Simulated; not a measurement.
# Twisted 2H-WTe2 bilayer, 38.21° (42 atoms): cheaper and dearer calculations compared, part 2 of 3

One fixed geometry of twisted 2H-WTe2 bilayer, 38.21° (42 atoms) is solved on a ladder of settings. A setting counts as converged where the r.m.s. difference of forces stays under 1 % of the r.m.s. force.

Kohn-Sham DFT, PBE+D3(BJ), PAW (set soft_2, large core), plane waves.

The cell: 14 W and 28 Te. Beside vacuum, support functions can miss their usual error bounds without a warning. The levels lack spin–orbit coupling.

So far. Step 3 (Γ point alone): Forces differ from the reference by 70 meV/Å r.m.s., 34 % of their size, far over a tolerance of 1 %; the energy by -59 meV/atom and the gap by -0.0064 eV. The setting is coarser than the default on purpose. Step 4 (Support functions low): Forces differ from the reference by 3.2 meV/Å r.m.s., 1.6 % of their size, over a tolerance of 1 %; the energy by -2.1 meV/atom.

## 5. Functional revPBE+D3(BJ)

This functional strengthens the gradient correction of exchange, which tends to weaken binding against PBE. Besides, the parameters of the dispersion term change with the functional.

This step: Kohn-Sham DFT, revPBE+D3(BJ), PAW (set soft_2, large core), plane waves.

Contents of input.yaml:

```yaml
crystal:
  lattice:
    - [9.313, 0.0, 0.0]
    - [-4.6565, 8.06529, 0.0]
    - [0.0, 0.0, 24.91]
  atoms:
    [... the 42 atom lines of step 2 ...]
kpoints:
  mp_grid: { grid: [2, 2, 1] }
hamiltonian:
  xc: revpbe
  dispersion: d3bj
  pseudopotentials: { kind: paw, core: large }
scf:
  occupations: { method: gaussian, width: 0.025 }
output:
  forces: true
  populations: intrinsic
  dos:
    method: { smearing: { sigma: 0.15 } }
    de: 0.1
    projected:
      site_lists:
        Te: [Te]
        W: [W]
        layer_1: [0, 1, 2, 3, 4, 5, 6, 7, 8, 9, 10, 11, 12, 13, 14, 15, 16, 17, 18, 19, 20]
        layer_2: [21, 22, 23, 24, 25, 26, 27, 28, 29, 30, 31, 32, 33, 34, 35, 36, 37, 38, 39, 40, 41]
  eigenvalues: true
```

On the command line:

```bash
> dft run input.yaml --threads 4 --pin off --max-ram 8192MiB --backend cpu --events-out ev --progress --plain --runs-dir out
```

Numbers of over 12 decimals in the logs are rounded to 6 here.

What it wrote:

```text
[...]
Crystal: 42 atoms, lattice volume = 1871.041 Å³
Basis set: ecut = 420 eV, 36599 PW (Γ), exchange–correlation on 128×128×360 points (8 copies of the dense FFT grid, shifted against one another)
Bands: 224, of which v1, the nominal top of the filled ones, is band 182 counted from 1 (181 counted from 0)
Symmetry: 1 space group operations
[...]
k-points: 4
[...]
SCF iter   1: F=—  HF=-284194.286982 eV  |F-HF|=—  |Δ(HF+E_count)|=         —  Δρ=2.21e-2  dr2=3.01e1  ethr=3.10e-3  ⟨swp⟩=8.8  Hψ=3789  notcnv=0  defer=12
[...]
SCF iter  13: F=—  HF=-284189.038483 eV  |F-HF|=—  |Δ(HF+E_count)|=   6.79e-7  Δρ=3.08e-6  dr2=6.96e-7  ethr=3.07e-9  ⟨swp⟩=2.0  Hψ=1048  notcnv=0  defer=130
SCF iter  14: F=-284189.038483 eV  HF=-284189.038483 eV  |F-HF|=1.83e-8  |Δ(HF+E_count)|=   2.19e-8  Δρ=1.69e-6  dr2=8.10e-8  ethr=2.75e-11  ⟨swp⟩=13.2  Hψ=5107  notcnv=0
SCF 1 converged in 14 iterations: F = -284189.038483 eV  dr2 = 8.10e-8
[...]
SCF converged after 14 iterations
Free energy (F): -284189.038483 eV
[...]
Internal energy: -284189.038483 eV  (E = F + TS)
E sigma→0 (E₀):  -284189.038483 eV
Fermi energy:    4.403370 eV
[...]
Σ components = -284189.038483   (vs F -284189.038483, Δ=0.00e0)
--- Forces (eV/Å), atoms counted from 1 ---
  atom   1  W      0.04729812     0.36222653     0.11317403
  atom   2  Te     0.04091982    -0.23738816     0.08840840
  atom   3  Te    -0.05029546     0.04951579    -0.23294339
  atom   4  W      0.08264264    -0.10005160     0.33460668
[...]
atom  42  Te     0.09755937    -0.08341877    -0.30569857
  max |Σ_I F_I| component: 1.57e-5 eV/Å
--- Band table (eV) ---
[...]
--- intrinsic populations: 42 sites ---
  site symbol       q [e]
     0      W     13.9898
     1     Te      6.0138
     2     Te      5.9998
[...]
41     Te      6.0034
  spilling = -0.000000 (of n_electrons = 364.000000)
```

Wall time 74 s (4 threads of Arm Neoverse V2, shared host); peak memory 6.4 GiB; 4.8 min of CPU time.

Forces differ from the reference by 27 meV/Å r.m.s., 13 % of their size; the gap by +0.022 eV.

## 6. Cutoff 350 eV

A lower cutoff means fewer plane waves; the question is what that does to the forces. It goes from 420 to 350 eV.

This step: Kohn-Sham DFT, PBE+D3(BJ), PAW (set soft_2, large core), plane waves.

Edit input.yaml of step 5 so:

```diff
@@ -10,3 +10,3 @@
 hamiltonian:
-  xc: revpbe
+  xc: pbe
   dispersion: d3bj
@@ -19,3 +19,3 @@
   dos:
-    method: { smearing: { sigma: 0.15 } }
+    method: { smearing: { sigma: 0.08 } }
     de: 0.1
@@ -28 +28,3 @@
   eigenvalues: true
+basis:
+  ecutwfc: "350 eV"
```

What it wrote:

```text
Warning: basis.ecutwfc = 350 eV is below the records' recommended 420 eV, and the density's cutoff is lower with it unless basis.ecutrho_ratio is high enough to keep the records' density cutoff: compare with a run at a higher cutoff
[...]
Crystal: 42 atoms, lattice volume = 1871.041 Å³
Basis set: ecut = 350 eV, 27885 PW (Γ), exchange–correlation on 120×120×320 points (8 copies of the dense FFT grid, shifted against one another)
Bands: 224, of which v1, the nominal top of the filled ones, is band 182 counted from 1 (181 counted from 0)
Symmetry: 1 space group operations
[...]
k-points: 4
[...]
SCF iter   1: F=—  HF=-283874.295626 eV  |F-HF|=—  |Δ(HF+E_count)|=         —  Δρ=2.19e-2  dr2=2.97e1  ethr=3.10e-3  ⟨swp⟩=8.2  Hψ=3850  notcnv=0  defer=18
[...]
SCF iter  14: F=—  HF=-283868.907101 eV  |F-HF|=—  |Δ(HF+E_count)|=   8.84e-8  Δρ=1.72e-6  dr2=1.20e-7  ethr=3.04e-10  ⟨swp⟩=2.0  Hψ=1112  notcnv=0  defer=134
SCF iter  15: F=-283868.907101 eV  HF=-283868.907101 eV  |F-HF|=3.39e-8  |Δ(HF+E_count)|=   2.73e-8  Δρ=8.89e-7  dr2=4.66e-8  ethr=2.75e-11  ⟨swp⟩=14.0  Hψ=4604  notcnv=0
SCF 1 converged in 15 iterations: F = -283868.907101 eV  dr2 = 4.66e-8
[...]
SCF converged after 15 iterations
Free energy (F): -283868.907101 eV
[...]
Internal energy: -283868.907101 eV  (E = F + TS)
E sigma→0 (E₀):  -283868.907101 eV
Fermi energy:    4.309719 eV
[...]
Σ components = -283868.907101   (vs F -283868.907101, Δ=0.00e0)
--- Forces (eV/Å), atoms counted from 1 ---
  atom   1  W      0.04685359     0.35946703     0.06998490
  atom   2  Te     0.03902142    -0.23325350     0.02444804
  atom   3  Te    -0.04957644     0.04842264    -0.24680535
  atom   4  W      0.08163690    -0.09955128     0.28836039
[...]
atom  42  Te     0.09495972    -0.08229481    -0.23911714
  max |Σ_I F_I| component: 3.57e-6 eV/Å
--- Band table (eV) ---
[...]
--- intrinsic populations: 42 sites ---
  site symbol       q [e]
     0      W     13.9906
     1     Te      6.0132
     2     Te      5.9997
[...]
41     Te      6.0029
  spilling = -0.000000 (of n_electrons = 364.000000)
```

Wall time 60 s (4 threads); peak memory 6.2 GiB.

The program notes that the cutoff lies under the one recommended for these potentials.

Forces differ from the reference by 1.1 meV/Å r.m.s., 0.55 % of their size, within a tolerance of 1 %; the energy by +4.3 meV/atom.

## 7. Isolated slab (cell lengthened by the program)

Periodic images along the normal couple through the vacuum; this run cuts them off.

Edit input.yaml of step 6 so:

```diff
@@ -7,2 +7,3 @@
     [... the 42 atom lines of step 2 ...]
+  periodic: [true, true, false]
 kpoints:
@@ -17,3 +18,3 @@
   forces: true
-  populations: intrinsic
+  populations: true
   dos:
@@ -28,3 +29,4 @@
   eigenvalues: true
-basis:
-  ecutwfc: "350 eV"
+  write_density: true
+  write_potential: true
+  volumetric_format: npy
```

What it wrote:

```text
Warning: crystal.periodic: the lattice vector that does not repeat stood 0.000° off the slab's normal, 24.910 Å along it as the deck builds it. The run solves the slab on a vector along the normal, 45.674 Å long, with every atom where it was (on the deck's vector they left 13.97 Å outside them, and the widest stretch free of ions among them is 3.64 Å). [...]
crystal.periodic: the lattice vector that does not repeat stood 0.000° off the slab's normal, 24.910 Å along it as the deck builds it. The run solves the slab on a vector along the normal, 45.674 Å long, with every atom where it was (on the deck's vector they left 13.97 Å outside them, [...]
[...]
Crystal: 42 atoms, lattice volume = 3430.665 Å³
Basis set: ecut = 420 eV, 67125 PW (Γ), exchange–correlation on 128×128×640 points (8 copies of the dense FFT grid, shifted against one another)
Bands: 224, of which v1, the nominal top of the filled ones, is band 182 counted from 1 (181 counted from 0)
Symmetry: 1 space group operations
[...]
k-points: 4
[...]
SCF iter   1: F=—  HF=-283874.434122 eV  |F-HF|=—  |Δ(HF+E_count)|=         —  Δρ=1.61e-2  dr2=2.97e1  ethr=3.10e-3  ⟨swp⟩=11.5  Hψ=5754  notcnv=0  defer=6
[...]
SCF iter  15: F=—  HF=-283869.040956 eV  |F-HF|=—  |Δ(HF+E_count)|=   2.05e-8  Δρ=1.31e-6  dr2=1.55e-7  ethr=1.26e-10  ⟨swp⟩=3.0  Hψ=1462  notcnv=0  defer=133
SCF iter  16: F=-283869.040956 eV  HF=-283869.040956 eV  |F-HF|=1.70e-8  |Δ(HF+E_count)|=   2.89e-8  Δρ=6.29e-7  dr2=3.67e-8  ethr=2.75e-11  ⟨swp⟩=28.8  Hψ=10881  notcnv=0
SCF 1 converged in 16 iterations: F = -283869.040956 eV  dr2 = 3.67e-8
[...]
SCF converged after 16 iterations
Free energy (F): -283869.040956 eV
[...]
Internal energy: -283869.040956 eV  (E = F + TS)
E sigma→0 (E₀):  -283869.040956 eV
Fermi energy:    -4.151093 eV
[...]
Σ components = -283869.040956   (vs F -283869.040956, Δ=0.00e0)
--- Forces (eV/Å), atoms counted from 1 ---
  atom   1  W      0.04669889     0.35907073     0.07022841
  atom   2  Te     0.03889226    -0.23294947     0.02255551
  atom   3  Te    -0.04957318     0.04835726    -0.24360666
  atom   4  W      0.08149454    -0.09948077     0.28830490
[...]
atom  42  Te     0.09470455    -0.08217714    -0.23687717
  max |Σ_I F_I| component: 6.72e-5 eV/Å
--- Band table (eV) ---
[...]
° read free of the cell's end (the report's vacuum.weakly_bound_levels)
--- Löwdin populations: 42 sites ---
  site symbol       q [e]
     0      W     13.8807
     1     Te      5.9516
     2     Te      5.9370
[...]
41     Te      5.9414
  spilling = 0.008982 (of n_electrons = 364.000000)
```

Elapsed: 3 min, on 4 threads; peak memory 5.6 GiB; 11 min of CPU time.

The program notes that it set the height of the cell itself.

Forces differ from the reference by 0.23 meV/Å r.m.s., 0.11 % of their size; the energy by +1.1 meV/atom. It took 2.2 times the reference's time (shared host, so rough).

Read from the output:

```
free energy                                      : -283869.0410 eV
free energy per atom                             : -6758.7867 eV/atom
SCF cycles                                       : 16
r.m.s. force component                           : 0.2052 eV/Å
longest force                                    : 0.6393 eV/Å
Fermi energy                                     : -4.151 eV
gap (highest filled to lowest empty level) : 1.418 eV
potential 4.5 Å over the upper face              : 4.149 eV
potential 4.5 Å under the lower face             : 4.149 eV
spilling of the projection                       : 0.008982
```

Length of the force by element:

| element | coordination | atoms | mean length of the force (eV/Å) | spread | least | most |
| --- | --- | --- | --- | --- | --- | --- |
| Te | all | 28 | 0.277 | 0.123 | 0.0624 | 0.639 |
| W | all | 14 | 0.418 | 0.143 | 0.138 | 0.625 |

Löwdin charges by element (they lack the spilled electrons, 0.078 e an atom on average):

| element | coordination | atoms | mean charge (e) | spread | least | most |
| --- | --- | --- | --- | --- | --- | --- |
| Te | all | 28 | 0.0577 | 0.0076 | 0.0429 | 0.0795 |
| W | all | 14 | 0.118 | 0.0046 | 0.109 | 0.126 |

By region:

| region | atoms | mean length of the force (eV/Å) |
| --- | --- | --- |
| layer 1 | 21 | 0.282 |
| layer 2 | 21 | 0.366 |

States in the cell by windows of 1 eV, zero at the Fermi level; the larger projections on atomic orbitals stand beside the total:

| from (eV) | to (eV) | total | Te p | layer 2 | layer 1 | W d | Te s |
| --- | --- | --- | --- | --- | --- | --- | --- |
| -18 | -14 | 0.0 | 0.0 | 0.0 | 0.0 | 0.0 | 0.0 |
| -14 | -13 | 6.7 | 0.4 | 3.4 | 3.4 | 0.1 | 4.4 |
| -13 | -12 | 12.7 | 0.8 | 6.3 | 6.4 | 0.4 | 10.3 |
| -12 | -11 | 31.3 | 1.4 | 15.6 | 15.6 | 2.9 | 25.9 |
| -11 | -10 | 5.3 | 0.0 | 2.7 | 2.6 | 0.9 | 4.4 |
| -10 | -7 | 0.0 | 0.0 | 0.0 | 0.0 | 0.0 | 0.0 |
| -7 | -6 | 5.4 | 3.7 | 2.6 | 2.7 | 0.7 | 0.2 |
| -6 | -5 | 31.6 | 20.5 | 15.7 | 15.6 | 7.2 | 1.4 |
| -5 | -4 | 31.3 | 20.5 | 15.5 | 15.5 | 7.4 | 1.9 |
| -4 | -3 | 31.5 | 19.3 | 15.5 | 15.5 | 10.2 | 0.9 |
| -3 | -2 | 42.5 | 23.5 | 20.9 | 21.0 | 17.2 | 0.9 |
| -2 | -1 | 39.7 | 18.8 | 19.3 | 19.3 | 18.9 | 0.6 |
| -1 | 0 | 14.0 | 5.3 | 6.9 | 6.8 | 7.9 | 0.2 |
| 0 | 1 | 8.4 | 2.0 | 4.0 | 4.0 | 5.6 | 0.1 |
| 1 | 2 | 54.8 | 15.7 | 26.0 | 26.2 | 34.0 | 1.0 |

The curve was stored every 0.10 eV, coarse against its broadening of 0.08 eV, so these counts are rough.

The stored curve holds about 252 of the 364 electrons; the rest, give or take the few that broadening carries across the Fermi level, lie in deeper levels below its range.

The levels nearest the highest filled one (over half full), pooled over k-points and spins:

| level less the highest filled one (eV) | occupation |
| --- | --- |
| -0.0638 | 2 |
| -0.0548 | 2 |
| -0.052 | 2 |
| -0.0498 | 2 |
| -0.0253 | 2 |
| 0 | 2 |
| 1.42 | 0 |
| 1.43 | 0 |
| 1.45 | 0 |
| 1.46 | 0 |
| 1.48 | 0 |
| 1.48 | 0 |

Planar average of the electrostatic potential energy along the normal, with the Fermi level as zero, after a running mean with a triangular window 4 Å wide at its base:

| height (Å) | potential energy (eV) |
| --- | --- |
| 0.0 | 4.15 |
| 1.3 | 4.15 |
| 2.6 | 4.15 |
| 3.9 | 4.04 |
| 5.1 | 2.04 |
| 6.6 | -4.12 |
| 7.9 | -8.45 |
| 9.1 | -9.35 |
| 10.4 | -6.76 |
| 11.7 | -1.61 |
| 13.0 | -0.97 |
| 14.3 | -5.95 |
| 15.6 | -9.10 |
| 16.8 | -8.83 |
| 18.3 | -4.47 |
| 19.6 | 1.29 |
| 20.8 | 3.95 |
| 22.1 | 4.15 |
| 23.4 | 4.15 |
| 24.7 | 4.15 |
| 26.0 | 4.15 |
| 27.3 | 4.15 |
| 28.7 | 4.15 |
| 30.0 | 4.15 |
| 31.3 | 4.15 |
| 32.5 | 4.15 |
| 33.8 | 4.15 |
| 35.1 | 4.15 |
| 36.4 | 4.15 |
| 37.7 | 4.15 |
| 39.0 | 4.15 |
| 40.4 | 4.15 |
| 41.7 | 4.15 |
| 43.0 | 4.15 |
| 44.2 | 4.15 |
| 45.5 | 4.15 |

## 8. Dispersion off

The dispersion term is taken out, to show its share in the forces. Such a term doesn't depend on the density, so the levels stay.

This step: Kohn-Sham DFT, PBE, PAW (set soft_2, large core), plane waves.

Edit input.yaml of step 7 so:

```diff
@@ -7,3 +7,2 @@
     [... the 42 atom lines of step 2 ...]
-  periodic: [true, true, false]
 kpoints:
@@ -12,3 +11,2 @@
   xc: pbe
-  dispersion: d3bj
   pseudopotentials: { kind: paw, core: large }
@@ -20,3 +18,3 @@
   dos:
-    method: { smearing: { sigma: 0.08 } }
+    method: { smearing: { sigma: 0.1 } }
     de: 0.1
@@ -29,4 +27 @@
   eigenvalues: true
-  write_density: true
-  write_potential: true
-  volumetric_format: npy
```

What it wrote:

```text
[...]
Crystal: 42 atoms, lattice volume = 1871.041 Å³
Basis set: ecut = 420 eV, 36599 PW (Γ), exchange–correlation on 128×128×360 points (8 copies of the dense FFT grid, shifted against one another)
Bands: 224, of which v1, the nominal top of the filled ones, is band 182 counted from 1 (181 counted from 0)
Symmetry: 1 space group operations
[...]
k-points: 4
[...]
SCF iter   1: F=—  HF=-283855.663958 eV  |F-HF|=—  |Δ(HF+E_count)|=         —  Δρ=2.19e-2  dr2=2.96e1  ethr=3.10e-3  ⟨swp⟩=8.8  Hψ=3825  notcnv=0  defer=8
[...]
SCF iter  14: F=—  HF=-283850.279423 eV  |F-HF|=—  |Δ(HF+E_count)|=   8.28e-8  Δρ=1.75e-6  dr2=1.25e-7  ethr=2.80e-10  ⟨swp⟩=2.0  Hψ=1129  notcnv=0  defer=130
SCF iter  15: F=-283850.279423 eV  HF=-283850.279423 eV  |F-HF|=5.51e-8  |Δ(HF+E_count)|=   2.90e-8  Δρ=1.06e-6  dr2=6.97e-8  ethr=2.75e-11  ⟨swp⟩=14.2  Hψ=4608  notcnv=0
SCF 1 converged in 15 iterations: F = -283850.279423 eV  dr2 = 6.97e-8
[...]
SCF converged after 15 iterations
Free energy (F): -283850.279423 eV
[...]
Internal energy: -283850.279423 eV  (E = F + TS)
E sigma→0 (E₀):  -283850.279423 eV
Fermi energy:    4.308796 eV
[...]
Σ components = -283850.279423   (vs F -283850.279423, Δ=0.00e0)
--- Forces (eV/Å), atoms counted from 1 ---
  atom   1  W      0.04661161     0.35940268     0.01893697
  atom   2  Te     0.03840481    -0.23122977     0.01686980
  atom   3  Te    -0.04935102     0.04764909    -0.39107311
  atom   4  W      0.08125604    -0.09995653     0.23665029
[...]
atom  42  Te     0.09351275    -0.08240976    -0.23099094
  max |Σ_I F_I| component: 2.25e-6 eV/Å
--- Band table (eV) ---
[...]
--- Löwdin populations: 42 sites ---
  site symbol       q [e]
     0      W     13.8807
     1     Te      5.9516
     2     Te      5.9370
[...]
41     Te      5.9414
  spilling = 0.008982 (of n_electrons = 364.000000)
```

It took 75 s on 4 threads; peak memory 6.4 GiB.

Forces differ from the reference by 52 meV/Å r.m.s., 25 % of their size.

## 9. The ladder side by side

Each row is set against the plane-wave reference (Kohn-Sham DFT, PBE+D3(BJ), PAW (set soft_2, large core), plane waves; r.m.s. force component 0.205 eV/Å). Energies are set beside the reference only for runs with its functional, potentials and electron count. Times are for 4 threads of Arm Neoverse V2, shared host. The reference's time includes the DOS and grids, which some other runs skip.

| run | Δ force, r.m.s. (meV/Å) | share of r.m.s. force (%) | Δ energy (meV/atom) | Δ gap (eV) | cycles | time | host memory (GiB) |
| --- | --- | --- | --- | --- | --- | --- | --- |
| reference | - | - | - | - | 15 | 84 s | 6.4 |
| Γ point alone | 69.7 | 33.9 | -58.9 | -0.0064 | 15 | 17 s | 1.7 |
| support functions low | 3.24 | 1.58 | -2.14 | -4.0e-4 | 17 | 2.7 min | 3.4 |
| functional revPBE+D3(BJ) | 27.5 | 13.4 | - | 0.0218 | 14 | 74 s | 6.4 |
| cutoff 350 eV | 1.13 | 0.553 | 4.29 | -2.0e-4 | 15 | 60 s | 6.2 |
| isolated slab (cell lengthened by the program) | 0.229 | 0.112 | 1.10 | 0 | 16 | 3 min | 5.6 |
| dispersion off | 51.9 | 25.3 | - | 0 | 15 | 75 s | 6.4 |

[end of part 2 of 3]

[Logs are printed without paths, hosts, clocks, repeated set-up lines and the standing remarks that a program may print on its own settings, such as how far it seeks lower states.]

[Hosts, paths, dates, database ids (printed as entryN), source tags and the programs' standing remarks are cut or masked in the printed files.]
